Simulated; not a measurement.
**The RhCl3 monolayer between two gates**

Aim: charge, voltage and capacitance of the RhCl3 monolayer in a field-effect set-up.

Method: plane-wave DFT, LDA, built-in PAW.

## (1) Set-up

The cell holds 8 atoms: 6 Cl and 2 Rh. Cell: a = 6.052 Å, b = 6.052 Å, c = 36.559 Å, α = 90.0°, β = 90.0°, γ = 120.0°. Vacuum lies along c.

## (2) Relaxation

The starting cell is a guess, so the in-plane lattice and the atoms are relaxed first, with the slab cut off from its images along the normal.

input.yaml

```yaml
crystal:
  lattice:
    - [6.0515, 0.0, 0.0]
    - [-3.02575, 5.240752731, 0.0]
    - [0.0, 0.0, 36.5594840013]
  atoms:
    - { symbol: Cl, position: [0.64, 0.0, 0.4622603535] }
    - { symbol: Cl, position: [0.0, 0.64, 0.4622603535] }
    - { symbol: Cl, position: [0.36, 0.36, 0.4622603535] }
    - { symbol: Rh, position: [0.3333333333, 0.6666666667, 0.5] }
    - { symbol: Rh, position: [0.6666666667, 0.3333333333, 0.5] }
    - { symbol: Cl, position: [0.36, 0.0, 0.5377396465] }
    - { symbol: Cl, position: [0.0, 0.36, 0.5377396465] }
    - { symbol: Cl, position: [0.64, 0.64, 0.5377396465] }
  periodic: [true, true, false]
kpoints:
  mp_grid: { grid: [6, 6, 1] }
hamiltonian:
  xc: lda
scf:
  occupations: { method: fermi_dirac, width: 0.05 }
  convergence: { dr2_threshold: 1.0e-09 }
relax:
  f_tol: 0.004
  max_steps: 90
  cell: {}
output:
  write_potential: true
  write_density: true
  volumetric_format: npy
```

Run with:

```console
$ dft run input.yaml --threads 4 --pin off --max-ram 12288MiB --backend cpu --events-out ev --progress --plain --runs-dir out
```

Numbers of over 12 decimals in the logs are rounded to 6 here.

Output:

```text
Warning: relax.cell: scf.convergence.dr2_threshold = 1e-9 eV is looser than the 4.91387113866e-10 eV advised for a relaxation that steers and ends on the stress (1e-10 eV for each atom of the cell: 8, times the square of relax.cell.stress_2d_tol = 0.05 N/m over 12.8 Å (the atoms' height at the walk's start and 5 Å past either face), 3.919e-2 GPa, over a crystal's default 0.05). What an SCF threshold leaves in a stress goes as its square root, and in the free energy as the threshold itself, and one threshold admits the most on a small cell: [figures from the program's tests cut] Set scf.convergence.dr2_threshold to 4.91387113866e-10 eV or tighter. [rest of the remark cut]
Engine: dft, aarch64-unknown-linux-gnu
Pseudopotentials: kind: paw
Pseudopotential: Cl, paw, valence charge 7, recommended cutoff 420 eV (normal), Cl.paw
Pseudopotential: Rh, paw, valence charge 17, recommended cutoff 420 eV (normal), Rh.paw
Functional definition: SPW92
  exchange = slater_x
  correlation = pw_c
Crystal: 8 atoms, lattice volume = 1159.463 Å³
Basis set: ecut = 420 eV, 22605 PW (Γ)
Bands: 46, of which v1, the nominal top of the filled ones, is band 38 counted from 1 (37 counted from 0)
Symmetry: 12 space group operations
Space group: P-31m (ITA 162), of the structure as read, at distance tolerance 1.1e-4 Å
k-points: 7 of 36
Non-local potential: Cl, projectors of the file, l = 0: 2, l = 1: 2, l = 2: 2
Non-local potential: Rh, projectors of the file, l = 0: 3, l = 1: 2, l = 2: 2, l = 3: 1
PAW form: soft (Blöchl's): semilocal exchange-correlation on the pseudo side does not see the compensation charge
PAW frozen core: Cl, regenerated for the run's functional, and the local potential with it (the file was generated under x = pbe(κ = 0.804, μ = 0.219515), c = pbe(β = 0.066725))
PAW frozen core: Rh, regenerated for the run's functional, and the local potential with it (the file was generated under x = pbe(κ = 0.804, μ = 0.219515), c = pbe(β = 0.066725))
PAW one-centre angular grid: Cl, 110 points (default); XC on 64 Gauss nodes
PAW one-centre angular grid: Rh, 590 points (default); XC on 64 Gauss nodes
Initial density: superposition of atomic densities (neutral atoms: chi_scale 0, normalization atom), corrected by the library's trained network
Initial wavefunctions: pseudopotential atomic-orbital guess
Functional: x = slater, c = lda
SCF iter   1: F=—  HF=-18826.267524 eV  |F-HF|=—  |Δ(HF+E_count)|=         —  Δρ=3.36e-3  dr2=1.42e-1  ethr=1.77e-3  ⟨swp⟩=19.9  Hψ=2214  notcnv=0
preconditioner: auto → Resta (q_TF=auto, 1.732 Å⁻¹)  ε∞=1.8  [insulator: Δε(μ)=1.454 eV  Ē_g=9.362 eV  σ=0.050 eV  W_gap=1.00  n_scr=110 (ndim 8)  ℏωp=8.4 eV  f_vac=0.820  D(μ)=0.00/eV (n_scr^D=0)  ε∞_Penn≈1.8  vacuum switching on, ρ_ref=6.4e-3 e/Å³]
SCF iter   2: F=—  HF=-18826.262792 eV  |F-HF|=—  |Δ(HF+E_count)|=   4.73e-3  Δρ=2.84e-3  dr2=1.33e-1  ethr=1.87e-4  ⟨swp⟩=4.6  Hψ=689  notcnv=0
SCF iter   3: F=—  HF=-18826.244173 eV  |F-HF|=—  |Δ(HF+E_count)|=   1.86e-2  Δρ=1.24e-3  dr2=1.52e-2  ethr=1.75e-4  ⟨swp⟩=3.0  Hψ=599  notcnv=0
SCF iter   4: F=—  HF=-18826.243112 eV  |F-HF|=—  |Δ(HF+E_count)|=   1.06e-3  Δρ=3.23e-4  dr2=7.95e-4  ethr=2.00e-5  ⟨swp⟩=3.1  Hψ=562  notcnv=0
SCF iter   5: F=—  HF=-18826.243236 eV  |F-HF|=—  |Δ(HF+E_count)|=   1.24e-4  Δρ=4.87e-5  dr2=4.32e-5  ethr=1.05e-6  ⟨swp⟩=3.1  Hψ=594  notcnv=0
SCF iter   6: F=—  HF=-18826.243250 eV  |F-HF|=—  |Δ(HF+E_count)|=   1.44e-5  Δρ=1.36e-5  dr2=2.59e-6  ethr=5.69e-8  ⟨swp⟩=3.1  Hψ=775  notcnv=0
SCF iter   7: F=—  HF=-18826.243173 eV  |F-HF|=—  |Δ(HF+E_count)|=   7.72e-5  Δρ=3.89e-6  dr2=2.36e-7  ethr=3.41e-9  ⟨swp⟩=2.1  Hψ=499  notcnv=0
SCF iter   8: F=—  HF=-18826.243173 eV  |F-HF|=—  |Δ(HF+E_count)|=   2.03e-7  Δρ=1.04e-6  dr2=1.30e-8  ethr=3.10e-10  ⟨swp⟩=2.6  Hψ=596  notcnv=0
SCF iter   9: F=-18826.243173 eV  HF=-18826.243173 eV  |F-HF|=1.89e-10  |Δ(HF+E_count)|=   7.99e-9  Δρ=2.21e-7  dr2=6.58e-10  ethr=1.32e-12  ⟨swp⟩=8.7  Hψ=2711  notcnv=0
SCF 1 converged in 9 iterations: F = -18826.243173 eV  dr2 = 6.58e-10
  greatest PAW one-centre occupation: 1.000 electrons in one spin orbital (limit 2), on the Rh atom at site 4 (counted from 0), in its partial waves of l = 0
relax step   1: F+E_penalty+E_count = -18826.24317316 eV  Δ(F+E_penalty+E_count) = +0.000e0 eV  max|allowed force component| = 1.023e0 eV/Å  Δτ_max = 0.0000 Å  P = -3.903 N/m  Ω = 1159.463 Å³  fix = [c, alpha, beta]  reactions: c -0.000 N/m  (9 SCF iters, accepted)
Crystal: 8 atoms, lattice volume = 1124.274 Å³
Basis set: ecut = 420 eV, 21855 PW (Γ)
Initial density: handed on by an earlier stage of this run
Initial wavefunctions: those handed on with the density
iter 1 solved again at ethr=1.85e-4 eV; its pass at ethr=3.10e-3 eV (dr2=1.41e-1 eV) is discarded
SCF iter   1: F=—  HF=-18826.725028 eV  |F-HF|=—  |Δ(HF+E_count)|=         —  Δρ=5.88e-3  dr2=1.39e-1  ethr=1.85e-4  ⟨swp⟩=3.0  Hψ=1868  notcnv=0
preconditioner: auto → Resta (q_TF=auto, 1.741 Å⁻¹)  ε∞=1.8  [insulator: Δε(μ)=1.749 eV  Ē_g=9.801 eV  σ=0.050 eV  W_gap=1.00  n_scr=110 (ndim 8)  ℏωp=8.6 eV  f_vac=0.828  D(μ)=0.00/eV (n_scr^D=0)  ε∞_Penn≈1.8  vacuum switching on, ρ_ref=7.0e-3 e/Å³]
SCF iter   2: F=—  HF=-18826.686914 eV  |F-HF|=—  |Δ(HF+E_count)|=   3.81e-2  Δρ=2.39e-3  dr2=2.24e-2  ethr=1.83e-4  ⟨swp⟩=3.3  Hψ=560  notcnv=0
SCF iter   3: F=—  HF=-18826.683807 eV  |F-HF|=—  |Δ(HF+E_count)|=   3.11e-3  Δρ=1.04e-3  dr2=1.71e-2  ethr=2.94e-5  ⟨swp⟩=3.7  Hψ=745  notcnv=0
SCF iter   4: F=—  HF=-18826.681248 eV  |F-HF|=—  |Δ(HF+E_count)|=   2.56e-3  Δρ=3.89e-4  dr2=1.90e-3  ethr=2.25e-5  ⟨swp⟩=2.3  Hψ=513  notcnv=0
SCF iter   5: F=—  HF=-18826.680924 eV  |F-HF|=—  |Δ(HF+E_count)|=   3.24e-4  Δρ=9.12e-5  dr2=7.29e-5  ethr=2.50e-6  ⟨swp⟩=3.1  Hψ=585  notcnv=0
SCF iter   6: F=—  HF=-18826.680947 eV  |F-HF|=—  |Δ(HF+E_count)|=   2.22e-5  Δρ=1.91e-5  dr2=2.66e-6  ethr=9.59e-8  ⟨swp⟩=2.7  Hψ=674  notcnv=0
SCF iter   7: F=—  HF=-18826.680870 eV  |F-HF|=—  |Δ(HF+E_count)|=   7.72e-5  Δρ=3.74e-6  dr2=1.46e-7  ethr=3.50e-9  ⟨swp⟩=2.7  Hψ=689  notcnv=0
SCF iter   8: F=—  HF=-18826.680870 eV  |F-HF|=—  |Δ(HF+E_count)|=   6.76e-9  Δρ=1.49e-6  dr2=3.12e-8  ethr=1.93e-10  ⟨swp⟩=2.6  Hψ=625  notcnv=0
SCF iter   9: F=—  HF=-18826.680870 eV  |F-HF|=—  |Δ(HF+E_count)|=   2.07e-9  Δρ=3.11e-7  dr2=1.21e-9  ethr=4.10e-11  ⟨swp⟩=3.0  Hψ=690  notcnv=0
SCF iter  10: F=-18826.680870 eV  HF=-18826.680870 eV  |F-HF|=1.13e-10  |Δ(HF+E_count)|=  3.27e-10  Δρ=6.69e-8  dr2=5.29e-11  ethr=1.32e-12  ⟨swp⟩=10.1  Hψ=2347  notcnv=0
SCF 2 converged in 10 iterations: F = -18826.680870 eV  dr2 = 5.29e-11
[...]
SCF iter   5: F=—  HF=-18826.720447 eV  |F-HF|=—  |Δ(HF+E_count)|=   7.52e-6  Δρ=2.05e-5  dr2=2.20e-6  ethr=3.47e-8  ⟨swp⟩=3.4  Hψ=719  notcnv=0
SCF iter   6: F=—  HF=-18826.720365 eV  |F-HF|=—  |Δ(HF+E_count)|=   8.21e-5  Δρ=3.54e-6  dr2=1.24e-7  ethr=2.89e-9  ⟨swp⟩=3.0  Hψ=670  notcnv=0
SCF iter   7: F=—  HF=-18826.720365 eV  |F-HF|=—  |Δ(HF+E_count)|=   2.50e-8  Δρ=7.71e-7  dr2=4.87e-9  ethr=1.63e-10  ⟨swp⟩=3.0  Hψ=651  notcnv=0
SCF iter   8: F=-18826.720365 eV  HF=-18826.720365 eV  |F-HF|=4.15e-10  |Δ(HF+E_count)|=   2.52e-9  Δρ=2.03e-7  dr2=4.21e-10  ethr=1.32e-12  ⟨swp⟩=10.3  Hψ=2458  notcnv=0
SCF 3 converged in 8 iterations: F = -18826.720365 eV  dr2 = 4.21e-10
relax step   3: F+E_penalty+E_count = -18826.72036509 eV  Δ(F+E_penalty+E_count) = -3.950e-2 eV  max|allowed force component| = 2.639e-2 eV/Å  Δτ_max = 0.0413 Å  P = -0.357 N/m  Ω = 1107.907 Å³  energy of the carried Pulay correction = +1.191e-3 eV  fix = [c, alpha, beta]  reactions: c -0.000 N/m  (8 SCF iters, accepted)
[...]
relax step   4: F+E_penalty+E_count = -18826.72677225 eV  Δ(F+E_penalty+E_count) = -6.407e-3 eV  max|allowed force component| = 6.778e-3 eV/Å  Δτ_max = 0.0151 Å  P = -0.016 N/m  Ω = 1091.614 Å³  energy of the carried Pulay correction = +1.578e-3 eV  fix = [c, alpha, beta]  reactions: c -0.000 N/m  (8 SCF iters, accepted)
[...]
relax step   5: F+E_penalty+E_count = -18826.72678221 eV  Δ(F+E_penalty+E_count) = -9.967e-6 eV  max|allowed force component| = 1.504e-3 eV/Å  Δτ_max = 0.0009 Å  P = +0.006 N/m  Ω = 1091.792 Å³  energy of the carried Pulay correction = +1.574e-3 eV  fix = [c, alpha, beta]  reactions: c +0.000 N/m  (5 SCF iters, accepted)
Initial wavefunctions: pseudopotential atomic-orbital guess (no wavefunctions were taken with the density)
iter 1 solved again at ethr=6.25e-7 eV; its pass at ethr=3.10e-3 eV (dr2=4.75e-4 eV) is discarded
SCF iter   1: F=—  HF=-18826.725429 eV  |F-HF|=—  |Δ(HF+E_count)|=         —  Δρ=3.54e-5  dr2=1.28e-6  ethr=6.25e-7  ⟨swp⟩=5.0  Hψ=3465  notcnv=0
preconditioner: auto → Resta (q_TF=auto, 1.750 Å⁻¹)  ε∞=1.8  [insulator: Δε(μ)=1.768 eV  Ē_g=9.845 eV  σ=0.050 eV  W_gap=1.00  n_scr=110 (ndim 8)  ℏωp=8.7 eV  f_vac=0.825  D(μ)=0.00/eV (n_scr^D=0)  ε∞_Penn≈1.8  vacuum switching on, ρ_ref=7.0e-3 e/Å³]
SCF iter   2: F=—  HF=-18826.725323 eV  |F-HF|=—  |Δ(HF+E_count)|=   1.05e-4  Δρ=1.67e-5  dr2=2.77e-7  ethr=1.69e-9  ⟨swp⟩=4.1  Hψ=979  notcnv=0
SCF iter   3: F=—  HF=-18826.725323 eV  |F-HF|=—  |Δ(HF+E_count)|=   1.11e-7  Δρ=1.62e-6  dr2=2.45e-8  ethr=3.64e-10  ⟨swp⟩=3.0  Hψ=650  notcnv=0
SCF iter   4: F=—  HF=-18826.725323 eV  |F-HF|=—  |Δ(HF+E_count)|=   4.63e-9  Δρ=6.17e-7  dr2=4.39e-9  ethr=3.22e-11  ⟨swp⟩=2.7  Hψ=596  notcnv=0
SCF iter   5: F=—  HF=-18826.725323 eV  |F-HF|=—  |Δ(HF+E_count)|=  3.20e-10  Δρ=3.14e-7  dr2=1.22e-9  ethr=1.32e-12  ⟨swp⟩=28.0  Hψ=2961  notcnv=0
SCF iter   6: F=-18826.725323 eV  HF=-18826.725323 eV  |F-HF|=2.98e-10  |Δ(HF+E_count)|=  1.75e-10  Δρ=1.07e-7  dr2=6.66e-11  ethr=1.32e-12  ⟨swp⟩=8.0  Hψ=1923  notcnv=0
SCF 6 converged in 6 iterations: F = -18826.725323 eV  dr2 = 6.66e-11
relax step   6: F+E_penalty+E_count = -18826.72532328 eV  Δ(F+E_penalty+E_count) = +1.459e-3 eV  max|allowed force component| = 1.581e-3 eV/Å  Δτ_max = 0.0000 Å  P = +0.005 N/m  Ω = 1091.792 Å³  fix = [c, alpha, beta]  reactions: c +0.000 N/m  stress off target by 4.61e-3 N/m on what of the cell is left free  SCF on the basis re-selected at this cell (its energy is not comparable with the rows above)  (6 SCF iters)
basis re-selected at this cell: Δ(F+E_penalty+E_count) = +1.459e-3 eV, ΔP = -0.001 N/m vs the last step (what re-selecting the basis moved, of the pressure what is left beyond the Pulay correction that the steps carried, after the strain that the cell walked since its last selection, with what the two solves' SCF thresholds leave and, on support functions, any second-order correction that the steps lacked; it is no measure of the basis error at this ecutwfc). The dense FFT grid was sized anew with the basis: this SCF ran on 40×40×250 points, the steps before it on 45×45×250, so part of this shift can come from that change (see relax.cell in the input reference). [rest of the remark cut]
WARN: The output density's exchange-correlation potential varies sharply where the density is thin. Do not read a vacuum level from v_tot or v_xc, or from such a field of the output density. On a cell that repeats whose density bears no net charge and no dipole along the vacuum's axis use v_es (v_loc + v_h of the components); under efield.dipole_correction with no amplitude use v_es + v_field, which holds any externa [...]
SCF converged after 6 iterations
Free energy (F): -18826.725323 eV
Harris-Foulkes:  -18826.725323 eV  (|F-HF|=2.98e-10)
Internal energy: -18826.725323 eV  (E = F + TS)
E sigma→0 (E₀):  -18826.725323 eV
Entropy (-TS):   -0.000000 eV (-0.000 meV/atom)
Fermi energy:    -5.770448 eV
--- Per-component energies (eV) ---
  E_band       = -1692.783420
  E_kinetic    = 2115.301637
  E_local      = -145310.379088  (includes V_loc(G=0)·N_el)
  E_nonlocal   = 904.003876
  E_hartree    = 71208.920848
  E_xc         = -1073.807534
  E_vxc        = -1281.230019  (∫ρ·V_xc dr)
  E_paw        = -10679.711190  (= ΣΔE_a)
  E_vpaw       = -538.324477  (= ΣTr[D̂ρ^β])
  E_aug_tail   = 0.002014  (compensation charges beyond the density's cutoff)
  E_ewald      = 64006.556200
  E_core_change = 2.387915  (= ΣΔE_core)
  E_smearing   = -0.000000  (= −TS)
  E_closure    = 0.000000  (closes the sum)
  Σ components = -18826.725323   (vs F -18826.725323, Δ=0.00e0)
--- Forces (eV/Å), atoms counted from 1 ---
  atom   1  Cl     0.00104814     0.00000000    -0.00158051
  atom   2  Cl    -0.00052407     0.00090771    -0.00158051
  atom   3  Cl    -0.00052407    -0.00090771    -0.00158051
  atom   4  Rh    -0.00000000     0.00000000    -0.00000000
  atom   5  Rh     0.00000000    -0.00000000     0.00000000
  atom   6  Cl    -0.00104814    -0.00000000     0.00158051
  atom   7  Cl     0.00052407    -0.00090771     0.00158051
  atom   8  Cl     0.00052407     0.00090771     0.00158051
  max |Σ_I F_I| component: 2.93e-18 eV/Å
--- 2D stress c σ (N/m, compression-positive) ---
        0.004612      -0.000000      -0.000000
        0.000000       0.004612       0.000000
       -0.000000       0.000000       0.000000
  P = ½ c Tr σ = 0.0046 N/m
--- Band table (eV; the first three rows and the last of 7) ---
  k-point 0: bands = [... 34 lower, -7.3698, -7.1141, -6.8280, -6.8280, -4.7887, -4.7887, -4.4465, -4.4465, ... 4 higher]
  k-point 1: bands = [... 34 lower, -7.2293, -6.9910, -6.8752, -6.7971, -4.7999, -4.7727, -4.5979, -4.4729, ... 4 higher]
  k-point 2: bands = [... 34 lower, -7.2334, -6.9662, -6.8106, -6.6851, -4.8080, -4.7967, -4.6599, -4.5558, ... 4 higher]
  k-point 6: bands = [... 34 lower, -7.1561, -7.0859, -6.7784, -6.7784, -4.7918, -4.6893, -4.6893, -4.4582, ... 4 higher]
  the weakly bound empty levels are not read free of the cell's end (no_gap_told)
--- Relaxed structure (5 steps of the walk, 5 accepted, 1 SCFs on fresh bases) ---
  F+E_penalty+E_count = -18826.72532328 eV   max|allowed force component| = 1.581e-3 eV/Å   (the final SCF, on the basis selected at the relaxed cell)
  cell:  # Å, volume = 1091.7920 Å³
    - [5.872251, 0.0, 0]
    - [-2.936125, 5.085518, 0]
    - [0, 0, 36.5594840013]
  atoms:
    - { symbol: Cl, position: [0.651037, 2.2885999681253305e-19, 0.464809] }
    - { symbol: Cl, position: [-5.551115123125783e-17, 0.651037, 0.464809] }
    - { symbol: Cl, position: [0.348963, 0.348963, 0.464809] }
    - { symbol: Rh, position: [0.333333, 0.666667, 0.500000] }
    - { symbol: Rh, position: [0.666667, 0.333333, 0.500000] }
    - { symbol: Cl, position: [0.348963, 2.288599968125252e-19, 0.535191] }
    - { symbol: Cl, position: [2.7755575615628914e-17, 0.348963, 0.535191] }
    - { symbol: Cl, position: [0.651037, 0.651037, 0.535191] }
```

It took 49 s on 4 threads of Arm Neoverse V1, shared host; peak memory 1.6 GiB; 3.2 min of CPU time.

Relaxation path:

```tsv
step	energy less that of the first step (eV)	largest force component (eV/Å)	volume (Å³)
1	0.0000	1.0227	1159.46
2	-0.4377	0.1467	1124.27
3	-0.4772	0.0264	1107.91
4	-0.4836	0.0068	1091.61
5	-0.4836	0.0015	1091.79
6*	-0.4821	0.0016	1091.79
```

Relaxation steps marked * repeat the geometry before them on a plane-wave basis chosen anew for their cell, so energy and pressure can jump there.

Forces are held to the 12 operations that the run works with; a distortion that breaks them can't arise in this run.

```tsv
cell as run	before	after	change
a (Å)	6.052	5.872	-3.0 %
b (Å)	6.052	5.872	-3.0 %
```

The atoms that moved most (Å, along periodic axes as changes of fractional coordinates times the final cell, across vacuum about the mean position):

```tsv
atom	dx	dy	dz	length
Cl1	0.065	0.000	0.093	0.114
Cl2	-0.032	0.056	0.093	0.114
Cl3	-0.032	-0.056	0.093	0.114
Cl6	-0.065	0.000	-0.093	0.114
Cl8	0.032	0.056	-0.093	0.114
Cl7	0.032	-0.056	-0.093	0.114
```

The lattice constant a goes from 6.052 to 5.872 Å.

(Continued in part 2 of 4.)

[Logs are printed without paths, hosts, clocks, repeated set-up lines and the standing remarks that a program may print on its own settings, such as how far it seeks lower states.]

[Hosts, paths, dates, database ids (printed as entryN), source tags and the programs' standing remarks are cut or masked in the printed files.]

[Maps of the electrostatic potential energy from the program leave out the sawtooth potential of an applied field or a dipole correction, so their vacuum need not be flat; planar profiles and work functions include it.]
